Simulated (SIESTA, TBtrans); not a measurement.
# two W(100) faces with their outer planes 2.6 Å apart: electron transport, first of a series, part 2 of 2

Aim: the trend of the conductance over a series that starts from two W(100) faces with their outer planes 2.6 Å apart. The current runs along the third cell vector; the first and last atoms are layers of the leads.

SIESTA 5.4.2 and TBtrans 5.4.2; PBE, numerical atomic orbitals (SZP), PseudoDojo norm-conserving files converted to PSML; Green functions with half-infinite leads (the session's first sound run).

So far, conductance (G₀): step 4 (transmission at zero bias, case gap 2.6 Å) 0.360; step 6 (another cell, case gap 3.1 Å) 0.183; step 8 (another cell, case gap 3.6 Å) 0.154; step 10 (another cell, case gap 4.1 Å) 0.158.

## (11) The junction at zero bias, case gap 4.6 Å

This step: PBE, numerical atomic orbitals (SZP), PseudoDojo norm-conserving files converted to PSML; periodic run of the junction (SIESTA 5.4.2).

Changed here: gap 4.6 Å.

The input, DEV.fdf:

```
SystemLabel DEV
NumberOfAtoms 12
NumberOfSpecies 1
%block ChemicalSpeciesLabel
  1 74 W
%endblock ChemicalSpeciesLabel
LatticeConstant 1.0 Ang
%block LatticeVectors
  3.180000 0.000000 0.000000
  0.000000 3.180000 0.000000
  0.000000 0.000000 22.090000
%endblock LatticeVectors
AtomicCoordinatesFormat Ang
%block AtomicCoordinatesAndAtomicSpecies
  0.000000 0.000000 0.795000 1
  1.590000 1.590000 2.385000 1
  0.000000 0.000000 3.975000 1
  1.590000 1.590000 5.565000 1
  0.000000 0.000000 7.155000 1
  1.590000 1.590000 8.745000 1
  0.000000 0.000000 13.345000 1
  1.590000 1.590000 14.935000 1
  0.000000 0.000000 16.525000 1
  1.590000 1.590000 18.115000 1
  0.000000 0.000000 19.705000 1
  1.590000 1.590000 21.295000 1
%endblock AtomicCoordinatesAndAtomicSpecies
XC.Functional GGA
XC.Authors PBE
PAO.BasisSize SZP
PAO.EnergyShift 0.01 Ry
PAO.SplitNorm 0.15
Mesh.Cutoff 300 Ry
ElectronicTemperature 300 K
Spin non-polarized
MaxSCFIterations 200
SCF.MustConverge true
SCF.DM.Tolerance 0.0001
SCF.H.Tolerance 0.001 eV
SCF.Mixer.Method Pulay
SCF.Mixer.Weight 0.05
SCF.Mixer.History 10
WriteMullikenPop 1
%block kgrid.MonkhorstPack
  8 0 0 0.0
  0 8 0 0.0
  0 0 3 0.0
%endblock kgrid.MonkhorstPack
%block TS.Elecs
  Left
  Right
%endblock TS.Elecs
%block TS.Elec.Left
  HS ELEC.TSHS
  chemical-potential Left
  semi-inf-direction -A3
  electrode-position 1
  bulk true
  Eta 0.0001 eV
  Out-of-core true
  tbt.Out-of-core false
%endblock TS.Elec.Left
%block TS.Elec.Right
  HS ELEC.TSHS
  chemical-potential Right
  semi-inf-direction +A3
  electrode-position end -1
  bulk true
  Eta 0.0001 eV
  Out-of-core true
  tbt.Out-of-core false
%endblock TS.Elec.Right
%block TS.ChemPots
  Left
  Right
%endblock TS.ChemPots
%block TS.ChemPot.Left
  mu V/2
  contour.eq
    begin
      C-Left
      T-Left
    end
%endblock TS.ChemPot.Left
%block TS.Contour.C-Left
  part circle
  from -100.0 eV + V/2 to -10 kT + V/2
  points 40
  method g-legendre
%endblock TS.Contour.C-Left
%block TS.Contour.T-Left
  part tail
  from prev to inf
  points 10
  method g-fermi
%endblock TS.Contour.T-Left
%block TS.ChemPot.Right
  mu -V/2
  contour.eq
    begin
      C-Right
      T-Right
    end
%endblock TS.ChemPot.Right
%block TS.Contour.C-Right
  part circle
  from -100.0 eV - V/2 to -10 kT - V/2
  points 40
  method g-legendre
%endblock TS.Contour.C-Right
%block TS.Contour.T-Right
  part tail
  from prev to inf
  points 10
  method g-fermi
%endblock TS.Contour.T-Right
TS.Elecs.Neglect.Principal true
TS.Contours.Eq.Pole 2.5 eV
%block TS.Contours.nEq
  neq
%endblock TS.Contours.nEq
%block TS.Contour.nEq.neq
  part line
  from -|V|/2 - 5 kT to |V|/2 + 5 kT
  delta 0.02 eV
  method mid-rule
%endblock TS.Contour.nEq.neq
Diag.ParallelOverK true
SaveElectrostaticPotential true
DM.UseSaveDM true
SolutionMethod diagon
TS.HS.Save true
```

Started as:

```console
> OMP_NUM_THREADS=1 mpirun -n 2 siesta DEV.fdf > s4.scf0.out
```

Wall time 46 s (2 MPI ranks of Arm Neoverse V1, shared host); peak memory 0.5 GiB.

Counted from each run's Fermi level, the end layer's on-site energies lie 0.084 eV from those of the bulk electrode, a step that scatters a little. The largest force on an atom between the electrode layers is 1.6 eV/Å, so this geometry lies well off its minimum at this level.

## (12) Transmission at zero bias, case gap 4.6 Å

This step: PBE, numerical atomic orbitals (SZP), PseudoDojo norm-conserving files converted to PSML; Hamiltonian of the periodic cell between leads' self-energies (TBtrans 5.4.2).

The input, TBT.fdf:

```
TS.Voltage 0 eV
TBT.HS DEV.TSHS
%block TBT.k
  16 0 0 0.0
  0 16 0 0.0
  0 0 1 0.0
%endblock TBT.k
%block TBT.Contour.line
  from -1.02 eV to 1.02 eV
  delta 0.04 eV
  method mid-rule
%endblock TBT.Contour.line
TBT.T.Bulk true
TBT.DOS.Gf true
TBT.T.Eig 0
TBT.Elecs.Eta 0.0001 eV
%include DEV.fdf
```

Started as:

```console
> OMP_NUM_THREADS=1 mpirun -n 2 tbtrans TBT.fdf > s4.tbt0.out
```

Run time: 52 s. Hardware: 2 MPI ranks; peak memory 0.21 GiB.

One spin. The transmission by energy, zero at the Fermi level:

| energy (eV) | transmission |
| --- | --- |
| -1.000 | 0.100 |
| -0.920 | 0.117 |
| -0.880 | 0.123 |
| -0.800 | 0.188 |
| -0.720 | 0.0957 |
| -0.640 | 0.0857 |
| -0.600 | 0.0986 |
| -0.520 | 0.137 |
| -0.440 | 0.152 |
| -0.360 | 0.131 |
| -0.320 | 0.135 |
| -0.240 | 0.102 |
| -0.160 | 0.113 |
| -0.120 | 0.119 |
| -0.040 | 0.157 |
| 0.000 | 0.153 |
| 0.040 | 0.170 |
| 0.120 | 0.188 |
| 0.160 | 0.184 |
| 0.240 | 0.160 |
| 0.320 | 0.158 |
| 0.360 | 0.167 |
| 0.440 | 0.185 |
| 0.520 | 0.233 |
| 0.600 | 0.238 |
| 0.640 | 0.249 |
| 0.720 | 0.263 |
| 0.800 | 0.274 |
| 0.880 | 0.297 |
| 0.920 | 0.311 |
| 1.000 | 0.338 |

The conductance is 0.161 G0, 0.45 times that of the case gap 2.6 Å. Per area that is a resistance of 0.00810 Ω µm², or 7.05 fΩ m² once the contact resistance of the lead's 1.254 channels (thermal mean) is taken off.

## (13) Self-consistent junction, 0 V, case gap 5.2 Å

This step: PBE, numerical atomic orbitals (SZP), PseudoDojo norm-conserving files converted to PSML; periodic run of the junction (SIESTA 5.4.2).

Changed here: gap 5.2 Å.

Changes to DEV.fdf since step 11:

```diff
@@ -10,3 +10,3 @@
   0.000000 3.180000 0.000000
-  0.000000 0.000000 22.090000
+  0.000000 0.000000 22.690000
 %endblock LatticeVectors
@@ -20,8 +20,8 @@
   1.590000 1.590000 8.745000 1
-  0.000000 0.000000 13.345000 1
-  1.590000 1.590000 14.935000 1
-  0.000000 0.000000 16.525000 1
-  1.590000 1.590000 18.115000 1
-  0.000000 0.000000 19.705000 1
-  1.590000 1.590000 21.295000 1
+  0.000000 0.000000 13.945000 1
+  1.590000 1.590000 15.535000 1
+  0.000000 0.000000 17.125000 1
+  1.590000 1.590000 18.715000 1
+  0.000000 0.000000 20.305000 1
+  1.590000 1.590000 21.895000 1
 %endblock AtomicCoordinatesAndAtomicSpecies
@@ -46,3 +46,3 @@
   0 8 0 0.0
-  0 0 3 0.0
+  0 0 2 0.0
 %endblock kgrid.MonkhorstPack
```

Started as:

```console
> OMP_NUM_THREADS=1 mpirun -n 2 siesta DEV.fdf > s5.scf0.out
```

The job ended after 48 s (2 MPI ranks; peak memory 0.49 GiB).

Counted from each run's Fermi level, the end layer's on-site energies lie 0.095 eV from those of the bulk electrode, a step that scatters a little. The largest force on an atom between the electrode layers is 1.7 eV/Å, so this geometry lies well off its minimum at this level.

## (14) Transmission at zero bias, case gap 5.2 Å

This step: PBE, numerical atomic orbitals (SZP), PseudoDojo norm-conserving files converted to PSML; Hamiltonian of the periodic cell between leads' self-energies (TBtrans 5.4.2).

TBT.fdf is that of step 12.

Started as:

```console
> OMP_NUM_THREADS=1 mpirun -n 2 tbtrans TBT.fdf > s5.tbt0.out
```

It took 52 s on 2 MPI ranks; peak memory 0.22 GiB.

One spin. The transmission by energy, zero at the Fermi level:

| energy (eV) | transmission |
| --- | --- |
| -1.000 | 0.0126 |
| -0.920 | 0.0139 |
| -0.800 | 0.0509 |
| -0.720 | 0.0560 |
| -0.600 | 0.136 |
| -0.520 | 0.123 |
| -0.440 | 0.117 |
| -0.320 | 0.0508 |
| -0.240 | 0.0751 |
| -0.160 | 0.0902 |
| -0.040 | 0.124 |
| 0.000 | 0.123 |
| 0.040 | 0.125 |
| 0.160 | 0.142 |
| 0.240 | 0.157 |
| 0.320 | 0.172 |
| 0.440 | 0.188 |
| 0.520 | 0.193 |
| 0.600 | 0.224 |
| 0.720 | 0.235 |
| 0.800 | 0.223 |
| 0.920 | 0.255 |
| 1.000 | 0.275 |

The conductance is 0.124 G0, 0.35 times that of the case gap 2.6 Å. Per area that is a resistance of 0.0105 Ω µm², or 9.46 fΩ m² once the contact resistance of the lead's 1.254 channels (thermal mean) is taken off.

## (15) Side by side

The series side by side:

| case | conductance (G₀) |
| --- | --- |
| gap 2.6 Å | 0.3601 |
| gap 3.1 Å | 0.1830 |
| gap 3.6 Å | 0.1538 |
| gap 4.1 Å | 0.1578 |
| gap 4.6 Å | 0.1612 |
| gap 5.2 Å | 0.1243 |

The runs together. Table of transmission by energy, zero at the Fermi level:

| energy (eV) | gap 2.6 Å | gap 3.1 Å | gap 3.6 Å | gap 4.1 Å | gap 4.6 Å | gap 5.2 Å |
| --- | --- | --- | --- | --- | --- | --- |
| -1.000 | 0.511 | 0.315 | 0.258 | 0.188 | 0.100 | 0.0126 |
| -0.920 | 0.476 | 0.282 | 0.240 | 0.187 | 0.117 | 0.0139 |
| -0.800 | 0.454 | 0.307 | 0.203 | 0.180 | 0.188 | 0.0509 |
| -0.680 | 0.408 | 0.276 | 0.176 | 0.114 | 0.0923 | 0.108 |
| -0.600 | 0.432 | 0.342 | 0.173 | 0.128 | 0.0986 | 0.136 |
| -0.520 | 0.513 | 0.343 | 0.246 | 0.145 | 0.137 | 0.123 |
| -0.400 | 0.432 | 0.281 | 0.211 | 0.197 | 0.129 | 0.0554 |
| -0.280 | 0.421 | 0.220 | 0.166 | 0.136 | 0.107 | 0.0639 |
| -0.200 | 0.411 | 0.213 | 0.144 | 0.120 | 0.105 | 0.0842 |
| -0.120 | 0.334 | 0.190 | 0.141 | 0.125 | 0.119 | 0.0951 |
| -0.040 | 0.375 | 0.191 | 0.145 | 0.146 | 0.157 | 0.124 |
| 0.000 | 0.370 | 0.171 | 0.147 | 0.148 | 0.153 | 0.123 |
| 0.120 | 0.339 | 0.202 | 0.188 | 0.186 | 0.188 | 0.134 |
| 0.160 | 0.373 | 0.224 | 0.221 | 0.179 | 0.184 | 0.142 |
| 0.200 | 0.352 | 0.233 | 0.185 | 0.169 | 0.175 | 0.150 |
| 0.280 | 0.356 | 0.241 | 0.157 | 0.151 | 0.157 | 0.165 |
| 0.400 | 0.370 | 0.226 | 0.163 | 0.165 | 0.170 | 0.182 |
| 0.520 | 0.404 | 0.213 | 0.213 | 0.209 | 0.233 | 0.193 |
| 0.600 | 0.423 | 0.276 | 0.274 | 0.246 | 0.238 | 0.224 |
| 0.680 | 0.424 | 0.329 | 0.280 | 0.228 | 0.243 | 0.231 |
| 0.800 | 0.441 | 0.355 | 0.259 | 0.258 | 0.274 | 0.223 |
| 0.920 | 0.438 | 0.336 | 0.268 | 0.279 | 0.311 | 0.255 |
| 1.000 | 0.466 | 0.344 | 0.262 | 0.280 | 0.338 | 0.275 |

## (16) The series

This step: conductance over a series of junctions (SIESTA post-processed).

The members are gathered to read the trend.

Table of conductance by gap:

| gap (Å) | conductance (G0 = 2e²/h, a cell) |
| --- | --- |
| 2.60 | 0.360 |
| 3.10 | 0.183 |
| 3.60 | 0.154 |
| 4.10 | 0.158 |
| 4.60 | 0.161 |
| 5.20 | 0.124 |

## (17) What came out

| Quantity | Value |
| --- | --- |
| conductance, gap 2.6 Å | 0.360 G₀ |
| conductance, gap 5.2 Å | 0.124 G₀ |

**Reading.** The conductance goes from 0.360 to 0.124 G0 as the gap goes from 2.6 to 5.2 Å, falling but for a rise from 3.6 to 4.1 and 4.1 to 4.6. At the widest gap some transverse wave vectors still pass with T up to 0.99, so this is not plain tunnelling and no barrier height is read from it. In the case gap 2.6 Å the junction passes 29 % of what the lead's channels allow. The geometry stands as built, unrelaxed; at zero bias the first case bears forces up to 1.8 eV/Å on atoms away from the electrode layers. In the case gap 4.1 Å T(E) doesn't run one way near the Fermi level; it lies from 0.15 to 0.19 within 0.08 eV. The transverse mesh and the energy step were not refined, so the conductance is not shown to be converged. Spin-orbit coupling is left out. Of the session's 19 records, 5 are not shown: repeated electrode runs and relaxations, cycles of the same form as earlier ones, some side tests of settings, or summaries that rest on unsound runs.

[Logs are printed without paths, hosts, clocks, repeated set-up lines and the standing remarks that a program may print on its own settings, such as how far it seeks lower states.]

[Hosts, paths, dates, database ids (printed as entryN), source tags and the programs' standing remarks are cut or masked in the printed files.]
